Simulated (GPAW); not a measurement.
# Core-hole calculation of the V K edge in V (Im-3m)

What does one-electron theory with a core hole give for the V K edge of V (Im-3m)?

Main program and level: GPAW 26.7.0; X-ray absorption from dipole matrix elements to empty bands, plane-wave PAW PBE.

## 1. The structure

Symmetry: Im-3m, No. 229, cubic system. The conventional cell has a = 3.029 Å, b = 3.029 Å, c = 3.029 Å, α = 90.00°, β = 90.00°, γ = 90.00°. V has 8 V at 2.62 Å nearest.

As a file:

```cif
data_structure
_symmetry_space_group_name_H-M 'P 1'
_symmetry_Int_Tables_number 1
_cell_length_a 2.6229
_cell_length_b 2.6229
_cell_length_c 2.6229
_cell_angle_alpha 109.471
_cell_angle_beta 109.471
_cell_angle_gamma 109.471
_cell_volume 13.89
loop_
_atom_site_label
_atom_site_type_symbol
_atom_site_fract_x
_atom_site_fract_y
_atom_site_fract_z
_atom_site_occupancy
V1 V 0.00000 0.00000 0.00000 1
```

## 2. The field without a hole

The ground state comes first: it tells whether the system has a gap, which decides how the excited electron is treated.

Input file scf.py:

```python
import numpy as np
from ase import Atoms
from ase.parallel import parprint, paropen
from gpaw import GPAW, PW, FermiDirac, Mixer, MixerDif, setup_paths
from gpaw.test import gen
setup_paths.insert(0, '.')
gen('V', name='nch1s', xcname='PBE', corehole=(1, 0, 0), write_xml=True)
from gpaw.mpi import world
world.barrier()

atoms = Atoms('V',
    cell=[[-1.51435, 1.51435, 1.51435],
     [1.51435, -1.51435, 1.51435],
     [1.51435, 1.51435, -1.51435]],
    scaled_positions=[[0, 0, 0]],
    magmoms=[2.0],
    pbc=True)
atoms.calc = calc = GPAW(legacy_gpaw=True, mode=PW(430, force_complex_dtype=True), xc='PBE', setups={0: 'nch1s'},
    kpts={'size': (11, 11, 11), 'gamma': True}, occupations=FermiDirac(0.05),
    charge=0, mixer=MixerDif(0.05, 8, 50), maxiter=150,
    convergence={'density': 0.0001, 'eigenstates': 1e-6}, txt='scf.txt')
energy = atoms.get_potential_energy() + calc.get_reference_energy()
ef = calc.get_fermi_level()
out = dict(energy=energy, fermi=ef, forces=atoms.get_forces().tolist(), magmoms=atoms.get_magnetic_moments().tolist())
parprint(f'all-electron energy {energy:.4f} eV, Fermi level {ef:.4f} eV')
ev = np.array([[calc.get_eigenvalues(k, s) for k in range(len(calc.get_ibz_k_points()))] for s in range(calc.get_number_of_spins())])
out['homo'], out['lumo'], out['counts'] = ev[ev < ef].max(), ev[ev > ef].min(), sorted(set((ev < ef).sum((0, 2)).tolist()))
out['filled'] = (ev[:, 0] < ef).sum(1).tolist()
import json
with paropen('out.json', 'w') as f:
    json.dump(out, f)
```

Run with:

```bash
> OMP_NUM_THREADS=1 mpirun -n 4 gpaw python scf.py
```

Numbers of over 12 decimals in the logs are rounded to 6 here.

The log of the run:

```text
Input parameters:
  convergence: {density: 0.0001,
                eigenstates: 1e-06}
  kpts: {gamma: True,
         size: (11, 11, 11)}
  maxiter: 150
  mixer: {backend: pulay,
          beta: 0.05,
          method: difference,
          nmaxold: 8,
          weight: 50}
  mode: {ecut: 430.0,
         force_complex_dtype: True,
         name: pw}
  occupations: {fixmagmom: False,
                name: fermi-dirac,
                width: 0.05}
  setups: {0: nch1s}
  xc: PBE

Initialize ...

[... PAW data sets ...]

Reference energy: -25820.496054  # eV

Spin-polarized calculation.
Initial magnetic moment: 2.000000

[... convergence settings ...]
Symmetries present (total): 48
  [... symmetry matrices ...]

1331 k-points: 11 x 11 x 11 Monkhorst-Pack grid
56 k-points in the irreducible part of the Brillouin zone
       k-points in crystal coordinates                weights
   0:     0.00000000    0.00000000    0.00000000          1/1331
   1:     0.09090909    0.00000000    0.00000000         12/1331
   2:     0.09090909    0.09090909   -0.09090909          6/1331
   3:     0.18181818    0.00000000   -0.09090909         24/1331
   4:     0.18181818    0.00000000    0.00000000         12/1331
   5:     0.18181818    0.09090909   -0.09090909         24/1331
   6:     0.18181818    0.18181818   -0.18181818          6/1331
   7:     0.27272727   -0.09090909   -0.09090909          8/1331
   8:     0.27272727    0.00000000   -0.09090909         48/1331
   9:     0.27272727    0.00000000    0.00000000         12/1331
          ...
  55:     0.45454545    0.45454545    0.45454545          8/1331

Wave functions: Plane wave expansion
  Cutoff energy: 430.000 eV
  Number of coefficients (min, max): 265, 321
  Pulay-stress correction: 0.000000 eV/Ang^3 (de/decut=0.000000)
  Using FFTW library
  Wavefunction extrapolation:
    Improved wavefunction reuse through dual PAW basis

Occupation numbers: Fermi-Dirac:
  width: 0.0500  # eV

Eigensolver
   Davidson(niter=2)

Densities:
  Coarse grid: 14*14*14 grid
  Fine grid: 28*28*28 grid
  Total Charge: 0.000000

Density mixing:
  Method: difference
  Backend: pulay
  Linear mixing parameter: 0.05
  old densities: 8
  Width of damping distribution: 1.1
  Damping of long wavelength oscillations: 50

[... Hamiltonian set-up ...]
Number of atoms: 1
Number of atomic orbitals: 13
Number of bands in calculation: 13
Number of valence electrons: 13
Bands to converge: occupied

... initialized

Initializing position-dependent things.

Density initialized from atomic densities
Creating initial wave functions:
  13 bands from LCAO basis set

       V

Atomic positions and initial magnetic moments

Positions:
   0 V      0.000000    0.000000    0.000000    ( 0.0000,  0.0000,  2.0000)

Unit cell:
           periodic     x           y           z      points  spacing
  1. axis:    yes   -1.514350    1.514350    1.514350    14     0.1530
  2. axis:    yes    1.514350   -1.514350    1.514350    14     0.1530
  3. axis:    yes    1.514350    1.514350   -1.514350    14     0.1530

  Lengths:   2.622931   2.622931   2.622931
  Angles:  109.471221 109.471221 109.471221

Effective grid spacing dv^(1/3) = 0.1717

iter:   1    -8.433841                   +2.0071
iter:   2    -8.667291   -0.79  -1.44    +1.1663
iter:   3    -8.772293   -0.89  -1.47    +0.4693
iter:   4    -8.576741   -2.48  -1.52    +0.3549
iter:   5    -8.566843   -3.44  -1.71    +0.2410
iter:   6    -8.495026   -2.19  -1.75    +0.1472
iter:   7    -8.489687   -3.36  -3.18    +0.3483
iter:   8    -8.497414   -3.00  -3.10    +0.0160
iter:   9    -8.497165   -4.27  -2.92    -0.0054
iter:  10    -8.496730c  -4.66  -3.01    -0.0017
iter:  11    -8.496734c  -6.46c -3.51    +0.0008
iter:  12    -8.496725c  -7.07c -3.53    +0.0001
iter:  13    -8.496720c  -7.74c -3.62    -0.0000
iter:  14    -8.496722c  -8.85c -3.67    -0.0001
iter:  15    -8.496718c  -7.92c -3.65    -0.0001
iter:  16    -8.496700c  -6.35c -3.72    +0.0000
iter:  17    -8.496700c  -8.16c -5.32c   +0.0000

Converged after 17 iterations.

Dipole moment: (0.000000, -0.000000, 0.000000) |e|*Ang

Total magnetic moment: (0.000000, 0.000000, 0.000008)
Local magnetic moments:
   0 V  ( 0.000000,  0.000000,  0.000007)

Energy contributions relative to reference atoms: (reference = -25820.496054)

Kinetic:         -3.483094
Potential:       +2.352188
External:        +0.000000
XC:              -7.508362
Entropy (-ST):   -0.015424
Local:           +0.150280
SIC:             +0.000000
--------------------------
Free energy:     -8.504412
Extrapolated:    -8.496700

Spin contamination: 0.000000 electrons
Showing only first 2 kpts
                      Up                     Down
 Kpt  Band  Eigenvalues  Occupancy  Eigenvalues  Occupancy
  0     4      2.62656    1.00000      2.62657    1.00000
  0     5      9.52523    0.00025      9.52524    0.00025
  0     6      9.52523    0.00025      9.52524    0.00025
  0     7      9.52523    0.00025      9.52524    0.00025

  1     4      2.94562    1.00000      2.94562    1.00000
  1     5      9.39474    0.00336      9.39475    0.00336
  1     6      9.49230    0.00048      9.49231    0.00048
  1     7      9.75229    0.00000      9.75230    0.00000

Fermi level: 9.11009

No gap
No difference between direct/indirect transitions

Forces in eV/Ang:
  0 V    -0.00000   -0.00000    0.00000
Scalar-relativistic atomic PBE calculation for V (Vanadium, Z=23)
Core hole in 1s state (1s occupation: 2.0)
600 radial gridpoints.
|------------------------------------------------|
|------------------------------------------------|
[... the atom generator's iteration count ...]

Energy contributions:
-------------------------
Kinetic:     +957.505807
XC:           -45.108476
Potential:  -1861.283067
-------------------------
Total:       -948.885736

state      eigenvalue         ekin         rmax
-----------------------------------------------
1s^2.0 :  -197.094281   258.942556        0.044
2s^2.0 :   -22.142695    45.546904        0.256
2p^6.0 :   -18.491171    44.230186        0.208
3s^2.0 :    -2.580628     9.509457        0.820
3p^6.0 :    -1.618558     8.138943        0.845
3d^3.0 :    -0.189773     4.486377        0.893
4s^2.0 :    -0.172778     0.917037        2.762
4p^0.0 :    -0.053074     0.461306        3.649
-----------------------------------------------
(units: Bohr and Hartree)

Generating PAW setup
Kinetic energy of the core from tauc = 879.636108
Cutoffs:
rc(s)=2.370
rc(p)=2.420
rc(d)=2.210
rc(vbar)=2.310
rc(comp)=2.240
rc(nct)=2.420

Kinetic energy of the core states: 874.360035
Charge: 0.0
Core electrons: 10.0
Valence electrons: 13.0
Pseudo-core charge: 0.000000
Shape function alpha=1.993
Pseudo-electron charge 4.795866
state    eigenvalue         norm
--------------------------------
3s(2) :    -2.580628     0.231068
4s(2) :    -0.172778     1.004028
3p(6) :    -1.618558     0.168453
4p(0) :    -0.053074     0.990430
3d(3) :    -0.189773     0.438318
*d    :     0.810227
--------------------------------

Diagonalizing with gridspacing h=0.050

state   all-electron     PAW
-------------------------------
3s:      -2.580628    -2.580982
3p:      -1.618558    -1.619440
3d:      -0.189773    -0.190347
*f:                    0.065664
-------------------------------
all-electron energy -25828.9928 eV, Fermi level 9.1101 eV
```

Elapsed: 12 s, on 4 MPI ranks of Intel Xeon Platinum 8259CL at 2.50GHz (Skylake/Cascade Lake), shared host; peak memory 0.19 GiB.

The mesh shows no gap, so the system is treated as a metal and the core electron is put at the Fermi level (neutral cell).

## 3. Spectrum without a core hole, V atom 1

Without a hole the spectrum is the empty density of states of the right symmetry on the absorber, weighted by matrix elements. It needs only the small cell and serves as the baseline. The data set with a hole of occupation 0 only carries the core orbital.

The absorber has 8 V at 2.62 Å and 6 V at 3.03 Å (cube and octahedron, as in bcc, site symmetry m-3m).

Input file xas.py:

```python
import numpy as np
from ase import Atoms
from ase.parallel import parprint, paropen
from gpaw import GPAW, PW, FermiDirac, Mixer, MixerDif, setup_paths
from gpaw.test import gen
setup_paths.insert(0, '.')
gen('V', name='nch1s', xcname='PBE', corehole=(1, 0, 0), write_xml=True)
from gpaw.mpi import world
world.barrier()

atoms = Atoms('V',
    cell=[[-1.51435, 1.51435, 1.51435],
     [1.51435, -1.51435, 1.51435],
     [1.51435, 1.51435, -1.51435]],
    scaled_positions=[[0, 0, 0]],
    magmoms=[2.0],
    pbc=True)
atoms.calc = calc = GPAW(legacy_gpaw=True, mode=PW(430, force_complex_dtype=True), xc='PBE', setups={0: 'nch1s'},
    kpts={'size': (16, 16, 16), 'gamma': True}, occupations=FermiDirac(0.1),
    charge=0, mixer=MixerDif(0.05, 8, 50), maxiter=150,
    convergence={'density': 0.0001, 'eigenstates': 1e-6}, txt='scf.txt')
energy = atoms.get_potential_energy() + calc.get_reference_energy()
ef = calc.get_fermi_level()
out = dict(energy=energy, fermi=ef, forces=atoms.get_forces().tolist(), magmoms=atoms.get_magnetic_moments().tolist())
parprint(f'all-electron energy {energy:.4f} eV, Fermi level {ef:.4f} eV')
ev = np.array([[calc.get_eigenvalues(k, s) for k in range(len(calc.get_ibz_k_points()))] for s in range(calc.get_number_of_spins())])
out['homo'], out['lumo'], out['counts'] = ev[ev < ef].max(), ev[ev > ef].min(), sorted(set((ev < ef).sum((0, 2)).tolist()))
out['filled'] = (ev[:, 0] < ef).sum(1).tolist()

from ase.units import Ha
from gpaw.xas import dipole_matrix_elements
nb = int(calc.get_number_of_electrons() / 2) + 17
top = nb
nscf = calc.fixed_density(kpts={'size': (8, 8, 8), 'gamma': True},
    convergence={'eigenstates': 1.0}, txt='nscf.txt')
nscf.diagonalize_full_hamiltonian(nbands=nb)
cell = atoms.cell.array
ops = [cell.T @ U.T @ np.linalg.inv(cell.T) for U in nscf.wfs.kd.symmetry.op_scc]
E = np.arange(-25, 34, 0.1)
fwhm = np.interp(E, [4, 25], [1.01, 3.5])
Y, X, zero, highest = 0, 0, 1e9, 1e9
for spin in range(nscf.get_number_of_spins()):
    wfs = nscf.wfs
    mine = wfs.bd.get_slice()  # this rank's bands
    A = dipole_matrix_elements(wfs.setups[0])
    eps = np.zeros((wfs.kd.nibzkpts, nb))
    d = np.zeros((3, A.shape[1], wfs.kd.nibzkpts, nb), complex)
    for kpt in wfs.kpt_u:
        if kpt.s == spin and 0 in kpt.P_ani:
            eps[kpt.k, mine] = kpt.eps_n * Ha
            d[:, :, kpt.k, mine] = (kpt.weight * wfs.nspins / 2) ** 0.5 * np.inner(A, kpt.P_ani[0])
    world.sum(eps)
    world.sum(d)
    T = np.einsum('amkn,bmkn->abkn', d, d.conj()).real
    T = sum(np.einsum('ai,ijkn,bj->abkn', R, T, R) for R in ops) / len(ops)
    empty = eps > ef
    zero, highest = min(zero, eps[empty].min()), min(highest, eps[:, top - 1].min())
    lines = [(eps, T, empty)] if spin == 0 else lines + [(eps, T, empty)]
for eps, T, empty in lines:
    f = np.einsum('aakn->akn', T).reshape(3, -1)
    x = eps.ravel() - zero
    w = np.interp(x, E, fwhm) / 2.35482
    g = np.exp(-0.5 * ((E[:, None] - x) / w) ** 2) / (w * (2 * np.pi) ** 0.5)
    Y = Y + (f * empty.ravel()) @ g.T
    X = X + (f * ~empty.ravel()) @ g.T
out.update(E=E.round(2).tolist(), xas=Y.tolist(), xes=X.tolist(), zero=zero, valid=highest - zero, nk=len(eps), nb=nb)
for i in range(0, len(E), 10):
    parprint(f'{E[i]:7.2f}', *(f'{v:10.3e}' for v in Y[:, i]))
import json
with paropen('out.json', 'w') as f:
    json.dump(out, f)
```

Run with:

```bash
> OMP_NUM_THREADS=1 mpirun -n 4 gpaw python xas.py
```

The log of the run:

```text
Input parameters:
  convergence: {density: 0.0001,
                eigenstates: 1e-06}
  kpts: {gamma: True,
         size: (16, 16, 16)}
  maxiter: 150
  mixer: {backend: pulay,
          beta: 0.05,
          method: difference,
          nmaxold: 8,
          weight: 50}
  mode: {ecut: 430.0,
         force_complex_dtype: True,
         name: pw}
  occupations: {fixmagmom: False,
                name: fermi-dirac,
[...]
3s:      -2.580628    -2.580982
3p:      -1.618558    -1.619440
3d:      -0.189773    -0.190347
*f:                    0.065664
-------------------------------
all-electron energy -25828.9932 eV, Fermi level 9.1454 eV
 -25.00 2.650e-254 2.650e-254 2.650e-254
 -24.00 1.512e-244 1.512e-244 1.512e-244
 -23.00 5.502e-235 5.502e-235 5.502e-235
 -22.00 1.279e-225 1.279e-225 1.279e-225
[...]
32.00  7.427e-07  7.427e-07  7.427e-07
  33.00  8.008e-07  8.008e-07  8.008e-07
[key lines of the parts left out:]
Converged after 9 iterations.
Dipole moment: (0.000000, -0.000000, 0.000000) |e|*Ang
Free energy:     -8.527245
Fermi level: 9.14540
```

It took 16 s on 4 MPI ranks; peak memory 0.21 GiB.

The V K spectrum, V atom 1, no core hole (energy from the lowest empty level; intensity scaled to a mean of 1 over the first 20 eV):

```
E (eV)  intensity
  -2.0       0.00
  -1.0       0.02
   0.0       0.88
   1.0       0.55
   2.0       0.34
   3.0       0.48
   4.0       0.41
   5.0       0.79
   6.0       0.67
   7.0       0.81
   8.0       0.45
   9.0       0.57
  10.0       0.92
  11.0       1.29
  12.0       1.32
  13.0       1.28
  14.0       1.45
  15.0       1.46
  16.0       1.28
  17.0       1.33
  18.0       1.63
  19.0       1.68
  20.0       1.36
  21.0       1.01
  22.0       0.85
  23.0       0.86
  24.0       0.91
  25.0       1.02
  26.0       1.15
  27.0       1.21
  28.0       1.16
  29.0       1.05
  30.0       0.97
  31.0       0.94
  32.0       0.98
```

Main maxima below 30 eV (height): 0.3 eV (1.11), 7.0 eV (0.81), 11.5 eV (1.35), 14.5 eV (1.50), 18.6 eV (1.72) and 27.0 eV (1.21). A K edge sees empty p states, which here mix into the lowest empty bands, so that weight starts at the zero.

The same matrix elements for filled bands give the V K emission of V atom 1 (ground-state approximation; energy from the lowest empty level, largest value 1):

```
E (eV)  emission
-24.00      0.00
-23.25      0.00
-22.50      0.00
-21.75      0.00
-21.00      0.00
-20.25      0.00
-19.50      0.00
-18.75      0.00
-18.00      0.00
-17.25      0.00
-16.50      0.00
-15.75      0.00
-15.00      0.00
-14.25      0.00
-13.50      0.00
-12.75      0.00
-12.00      0.00
-11.25      0.00
-10.50      0.00
 -9.75      0.00
 -9.00      0.00
 -8.25      0.00
 -7.50      0.00
 -6.75      0.00
 -6.00      0.02
 -5.25      0.06
 -4.50      0.13
 -3.75      0.24
 -3.00      0.44
 -2.25      0.61
 -1.50      0.64
 -0.75      1.00
  0.00      0.53
  0.75      0.04
  1.50      0.00
  2.25      0.00
  3.00      0.00
```

Emission maxima: -0.6 eV (1.00).

## 4. Supercell without a hole, the energy reference

The photon energy needs a difference of total energies, so the cell and mesh of the coming hole run are first run without a hole.

Changes to scf.py since step 2:

```diff
@@ -10,11 +10,25 @@
 
-atoms = Atoms('V',
-    cell=[[-1.51435, 1.51435, 1.51435],
-     [1.51435, -1.51435, 1.51435],
-     [1.51435, 1.51435, -1.51435]],
-    scaled_positions=[[0, 0, 0]],
-    magmoms=[2.0],
+atoms = Atoms('V15',
+    cell=[[-1.51435, -4.54305, -4.54305],
+     [-4.54305, 1.51435, 4.54305],
+     [1.51435, 4.54305, -4.54305]],
+    scaled_positions=[[0, 0, 0],
+     [0.26666667, 0.4, 0.46666667],
+     [0.33333333, 0, 0.33333333],
+     [0.53333333, 0.8, 0.93333333],
+     [0.4, 0.6, 0.2],
+     [0.13333333, 0.2, 0.73333333],
+     [0.2, 0.8, 0.6],
+     [0.6, 0.4, 0.8],
+     [0.46666667, 0.2, 0.06666667],
+     [0.06666667, 0.6, 0.86666667],
+     [0.66666667, 0, 0.66666667],
+     [0.73333333, 0.6, 0.53333333],
+     [0.8, 0.2, 0.4],
+     [0.86666667, 0.8, 0.26666667],
+     [0.93333333, 0.4, 0.13333333]],
+    magmoms=[2.0, 2.0, 2.0, 2.0, 2.0, 2.0, 2.0, 2.0, 2.0, 2.0, 2.0, 2.0, 2.0, 2.0, 2.0],
     pbc=True)
 atoms.calc = calc = GPAW(legacy_gpaw=True, mode=PW(430, force_complex_dtype=True), xc='PBE', setups={0: 'nch1s'},
-    kpts={'size': (11, 11, 11), 'gamma': True}, occupations=FermiDirac(0.05),
+    kpts={'size': (4, 4, 4), 'gamma': True}, occupations=FermiDirac(0.1),
     charge=0, mixer=MixerDif(0.05, 8, 50), maxiter=150,
```

Run with:

```bash
> OMP_NUM_THREADS=1 mpirun -n 4 gpaw python scf.py
```

The log of the run:

```text
Input parameters:
  convergence: {density: 0.0001,
                eigenstates: 1e-06}
  kpts: {gamma: True,
         size: (4, 4, 4)}
  maxiter: 150
  mixer: {backend: pulay,
          beta: 0.05,
          method: difference,
          nmaxold: 8,
          weight: 50}
  mode: {ecut: 430.0,
         force_complex_dtype: True,
         name: pw}
  occupations: {fixmagmom: False,
                name: fermi-dirac,
[...]
4s(2) :    -0.172778     1.004028
3p(6) :    -1.618558     0.168453
4p(0) :    -0.053074     0.990430
3d(3) :    -0.189773     0.438318
*d    :     0.810227
--------------------------------

Diagonalizing with gridspacing h=0.050

state   all-electron     PAW
-------------------------------
3s:      -2.580628    -2.580982
3p:      -1.618558    -1.619440
3d:      -0.189773    -0.190347
*f:                    0.065664
-------------------------------
all-electron energy -387434.9521 eV, Fermi level 9.1335 eV
[key lines of the parts left out:]
Converged after 24 iterations.
Dipole moment: (0.000000, -0.000000, 0.000000) |e|*Ang
Free energy:   -127.954224
Fermi level: 9.13347
```

It took 4.3 min on 4 MPI ranks; peak memory 0.7 GiB.

Reference energy: -387434.952 eV with the cores included.

(Continued in part 2 of 2.)

[Banner, clock and machine lines of the logs are left out without a mark of their own.]

[Logs are printed without paths, hosts, clocks, repeated set-up lines and the standing remarks that a program may print on its own settings, such as how far it seeks lower states.]

[Hosts, paths, dates, database ids (printed as entryN), source tags and the programs' standing remarks are cut or masked in the printed files.]

[Lists of maxima count a maximum above −3 eV only where it reaches 4 % of the highest in the window and stands out from its surroundings by 2 % of it (1.5 % where it reaches 55 %); shoulders and weaker maxima are passed over, and of the rest the first, up to two pre-edge ones and the few strongest are named.]
